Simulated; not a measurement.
Computed results, one entry a study.

Tc of ScAlB in the AlB2 type from its phonons. It takes space group P-6m2 (No. 187, hexagonal). The conventional cell has a = 3.647 Å, b = 3.647 Å, c = 3.684 Å, α = 90.00°, β = 90.00°, γ = 120.00°. Nearest to Sc lie 6 Al at 2.80 Å and 6 B at 2.80 Å. Nearest to B lie 3 Al at 2.11 Å and 6 Sc at 2.80 Å. Nearest to Al lie 3 B at 2.11 Å and 6 Sc at 2.80 Å. Farther neighbours are not listed. The calculation used DFT PBEsol, scalar-relativistic, plane waves, PAW; PAW set soft_1, with cutoff 420 eV, 9×9×9 k-mesh, Methfessel-Paxton occupations, smearing width 0.2 eV, 12×12×12 scattering mesh, 3×3×3 q-mesh, PAW set soft 1 in one of its runs. The meshes are q 3×3×3, k 9×9×9, scattering 12×12×12 and the coupling constant λ is 0.461. The log mean phonon energy ħω_log is 22.2 meV and the Allen–Dynes Tc at μ* = 0.1 is 2.27 K. The Allen–Dynes Tc at μ* = 0.13 is 1.24 K. The anisotropic Eliashberg Tc at μ* = 0.1 is 2.81 K and the anisotropic Eliashberg Tc at μ* = 0.13 is 1.57 K. It took 9 runs, 9.4 min in all on 4 threads of AMD EPYC 7B13 (Zen 3), shared host (the runs of this entry). In the last run (PBEsol, q 3×3×3, k 9×9×9, scattering 12×12×12), with λ = 0.46 and ħω_log = 22.2 meV, Tc at μ* = 0.13 is 1.2 K by McMillan's formula, 1.2 K by Allen and Dynes's and 1.6 K by the anisotropic Eliashberg equations. Raising μ* from 0.10 to 0.16 lowers the Allen–Dynes value from 2.3 to 0.57 K. The structure was built from a prototype and need not be the compound's stable phase. The resistivity is not converged: the component that moves most changes by 72 % between the two finest meshes at 300 K. The structure is a hand-built model. By the run's own test λ is not converged in the fine mesh: it moves by 2 % between the two finest, and by up to 15 % in the other runs. The run's transport test calls it not converged in the mesh; ρ(300 K) moves by 72 % in the component that moves most. The compound is a prototype filled by a generator; whether it can be made, and whether it orders so, was not tested. μ* is a typed number, phonons are harmonic, and spin fluctuations are left out; at μ* = 0.13 McMillan's formula turns 1 % in λ into about 5.8 % in Tc.

[Hosts, paths, dates, database ids (printed as entryN), source tags and the programs' standing remarks are cut or masked in the printed files.]
